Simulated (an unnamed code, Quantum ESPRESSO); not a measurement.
# Dirac velocity, Berry curvature and transition energy near K in monolayer 2H-MoSe₂

Models of excitons, valley Hall currents and valley magnetic shifts in monolayer 2H-MoSe₂ often replace its band structure near K by two coupled bands. The gap and the two masses fix such a model. The problem is to find its velocity, effective hopping and Berry curvature, and to test its transition energy at a distance from K where the bands are no longer parabolic. The bands come from PBEsol, but the layer's geometry was relaxed beforehand with another functional, PBE, in another program, the unnamed code. The lattice constant below is therefore a PBE value.

| quantity | symbol | value | unit | origin |
| --- | --- | --- | --- | --- |
| direct gap at K | $\Delta$ | 1.451 | eV | computed [1] |
| electron mass at K (curvature along M-K-Γ, cubic term removed) | $m_c$ | 0.542 | m₀ | computed [1] |
| hole mass at K, likewise | $m_v$ | 0.656 | m₀ | computed [1] |
| lattice constant | $a$ | 3.32 | Å | from the cell |
| distance from K for the test | $q$ | 0.2103 | 1/Å | chosen condition |

[1] Computed: Quantum ESPRESSO 7.5, plane-wave DFT, PBEsol, GBRV ultrasoft pseudopotentials.

Constants: $\hbar^2/2m_0$ = 3.81 eV Å²; $\hbar$ = 6.5821×10⁻¹⁶ eV s.

## A student's solution (contains an error)

The transition energy of the two-band model is $\sqrt{\Delta^2+4(\hbar vq)^2}$. For small $q$ it rises as $2(\hbar v)^2q^2/\Delta$, which must equal $\hbar^2q^2/2\mu$. The masses give

$$\frac{m_0}{\mu}=\frac{1}{0.542}+\frac{1}{0.656}=3.369,$$

and hence

$$\hbar v=\sqrt{\frac{\hbar^2}{2m_0}\,\frac{m_0}{\mu}\,\frac{\Delta}{2}}=\sqrt{\frac{3.81\times3.369\times1.451}{2}}=3.05\ \text{eV Å}.$$

With $1\ \text{Å}=10^{-10}\ \text{m}$, the velocity and the effective hopping are

$$v=\frac{3.05\times10^{-10}\ \text{eV m}}{6.5821\times10^{-16}\ \text{eV s}}=4.63\times10^{5}\ \text{m/s},\qquad t=\frac{\hbar v}{a}=\frac{3.05}{3.32}=0.919\ \text{eV}.$$

At a small distance $q$ from K, the conduction state contains the valence state with amplitude $\hbar vq/\Delta$. The Berry curvature is an area, so it is the square of the coefficient:

$$|\Omega|=\left(\frac{\hbar v}{\Delta}\right)^2=\frac{3.05^2}{1.451^2}=4.42\ \text{Å}^2.$$

## The curvature has two equal parts

The velocity and hopping are right; the curvature is too small by a factor of 2. The square of the admixture measures how much valence state is present, whereas the curvature measures how its phase turns as $\mathbf q$ goes round K.

The starting point is the first-order $\mathbf{k\cdot p}$ coupling of the two edge states,

$$H=\hbar v(\tau q_x\sigma_x+q_y\sigma_y)+\frac{\Delta}{2}\sigma_z,\qquad \tau=\pm1,$$

with bands $E_\pm=\pm\sqrt{(\Delta/2)^2+(\hbar vq)^2}$. To first order in $q$, the conduction state is

$$|u\rangle=|c\rangle+\frac{\hbar v}{\Delta}(\tau q_x+iq_y)|v\rangle .$$

The curvature has the size $2\,|\mathrm{Im}\langle\partial_xu|\partial_yu\rangle|$. The derivatives are $\tau\hbar v/\Delta$ and $i\hbar v/\Delta$ times $|v\rangle$, so

$$|\Omega|=\frac{2(\hbar v)^2}{\Delta^2}=\frac{2\times3.05^2}{1.451^2}=8.84\ \text{Å}^2 .$$

An integral would have exposed the slip. Away from K the curvature is $2(\hbar v)^2\Delta/[\Delta^2+4(\hbar vq)^2]^{3/2}$, and its integral over the plane is $\pi$, half a Chern number, whatever the values of $v$ and $\Delta$. The student's prefactor would give $\pi/2$.

The orbital moment in a two-band model is $(e/2\hbar)|\Omega|\Delta$, which is

$$\frac{\mu_{orb}}{\mu_B}=\frac{2m_0v^2}{\Delta}=\frac{(\hbar v)^2}{\Delta\,(\hbar^2/2m_0)}=\frac{3.05^2}{1.451\times3.81}=1.68 .$$

Curvature and moment both change sign between the valleys.

## What the masses hide

The two-band model alone demands equal masses, and those used here differ by only 0.114 $m_0$. This does not show that other bands are unimportant. The free-electron term adds 1 to $m_0/m_c$ and subtracts 1 from $m_0/m_v$. It cancels in $m_0/\mu$, but alone it would set the inverse masses 2 apart. Remote bands must undo most of that difference.

They may also change the sum. If they add $\beta q^2$ to the gap term, and $v_0$ is the bare coupling velocity, the squared transition energy becomes

$$(\Delta+\beta q^2)^2+4(\hbar v_0q)^2=\Delta^2+4(\hbar v)^2q^2+\beta^2q^4,\qquad (\hbar v)^2=(\hbar v_0)^2+\frac{\Delta\beta}{2}.$$

The masses yield $v$, while the two-band curvature and moment at K depend on $v_0$. The values 8.84 Å² and 1.68 $\mu_B$ therefore assume that $\beta$ is small, and they have no reference here.

As far as the functional is concerned, the gap is the weaker input. A semilocal functional such as PBEsol puts the quasiparticle gap too low, while the masses suffer less. Inserting the mass relation gives $v\propto\sqrt{\Delta/\mu}$, $|\Omega|=\hbar^2/(2\mu\Delta)$ and $\mu_{orb}/\mu_B=m_0/2\mu$. At fixed masses, a gap larger by half would raise $v$ by about a fifth, lower $|\Omega|$ by about a third and leave the moment unchanged.

The geometry affects the gap and the masses alike. Both belong to the PBE structure, which was not relaxed again with PBEsol, so they are not the values of a layer at its PBEsol equilibrium. The PBE relaxation also gave a warning that its self-consistency threshold was loose for the stress, which sets the lattice constant. Velocity, hopping, curvature and moment inherit these limits; how far a PBEsol relaxation would shift them was not tested.

## Transition energy farther from K

The test distance, $q=0.2103\ \text{Å}^{-1}$, is one third of the way from K to M. There $4(\hbar vq)^2=4\times3.05^2\times0.2103^2=1.646\ \text{eV}^2$, and the Dirac form rises by

$$\delta E_D=\sqrt{1.451^2+1.646}-1.451=0.486\ \text{eV}=486\ \text{meV}.$$

The parabola with the same masses gives

$$\delta E_{par}=\frac{\hbar^2}{2m_0}\frac{m_0}{\mu}q^2=3.81\times3.369\times0.2103^2=0.568\ \text{eV}=568\ \text{meV}.$$

The gaps of the full band calculation along the same line are these.

Vertical gap along M-K-Γ (computed: Quantum ESPRESSO 7.5, plane-wave DFT, PBEsol, GBRV ultrasoft pseudopotentials):

| distance from K (1/Å), towards Γ positive | gap (eV) |
| --- | --- |
| −0.2103 | 1.831 |
| −0.05257 | 1.486 |
| 0 | 1.451 |
| 0.1051 | 1.598 |
| 0.2103 | 1.942 |

The rise differs towards M and towards Γ because the bands are trigonally warped. The isotropic model has no such term, so its reference is the mean of the two directions, in which the odd powers of $q$ cancel.

| quantity | model | reference value | unit | model less reference |
| --- | --- | --- | --- | --- |
| rise of the transition energy, Dirac form | 486 | 435 (a) | meV | +51.0 (+11.7 %) |
| rise of the transition energy, parabolic | 568 | 435 (a) | meV | +133 (+31 %) |

(a) Full calculation, as in [1].

The Dirac form is 51 meV too high, the parabola 133 meV. As a share of the whole transition energy the Dirac miss is only about 3 %, but most of that energy is the gap put in at the start. Inputs and reference come from the same bands, so the comparison tests the shape of the model, and neither the functional nor the geometry.

A wrong band curvature at K is not the cause. At a quarter of the test distance the parabola should rise by one sixteenth of 568 meV, between 35 and 36 meV; the table shows 35 meV on the M side, where warping takes off only about 1 meV. The masses come from these same bands, so this confirms the fit and is not an independent test. Nor can the $\beta q^2$ term be responsible, since with $v$ fitted to the masses it leaves only the positive $\beta^2q^4$. The overshoot must come from higher orders in $q$.

## What the miss says about MoSe₂

The parabola keeps the mixing of the two edge states only to second order in $q$; the higher orders of the same mixing, which the Dirac form includes, remove 82 of the 133 meV by which the parabola overshoots. The remainder shows that a third of the way to M the bands are no longer shaped by this pair alone. A likely cause, conjectured here, is the growing influence of neighbouring molybdenum d and selenium p bands as the threefold symmetry of K is lost.

Direction matters about as much as this remainder: at the test distance the gaps towards Γ and M lie roughly 55 meV above and below their mean. The Dirac result nearly matches the rise towards Γ, but only because warping there offsets the missing higher-order reduction. For energies this far from K, the model needs a warping term as well as higher even orders.

Spin-orbit coupling, left out here, splits the valence band at K. The real layer therefore has two gaps with different curvatures, and each needs its own set of Dirac parameters.

Wall times in the study that this comes from, which may hold more runs than are used here (MoSe2), on shared hosts:

| program | run | level | atoms | k-mesh | cutoff | hardware | runs | wall time |
| --- | --- | --- | --- | --- | --- | --- | --- | --- |
| unnamed code | cell relaxation | PBE | 3 | 12×12×1 | 420 eV | 4 threads of Arm Neoverse V1 | 1 | 14 s |
| unnamed code | cell relaxation | PBE-D3(BJ) | 6 | 12×12×1 | 420 eV | 4 threads of Arm Neoverse V1 | 1 | 46 s |
| unnamed code | cell relaxation | PBE-D3(BJ) | 9 | 12×12×1 | 420 eV | 4 threads of Arm Neoverse V1 | 1 | 2.2 min |

Each time is that of one step. Some steps read the files of earlier runs, which need not all be listed here.
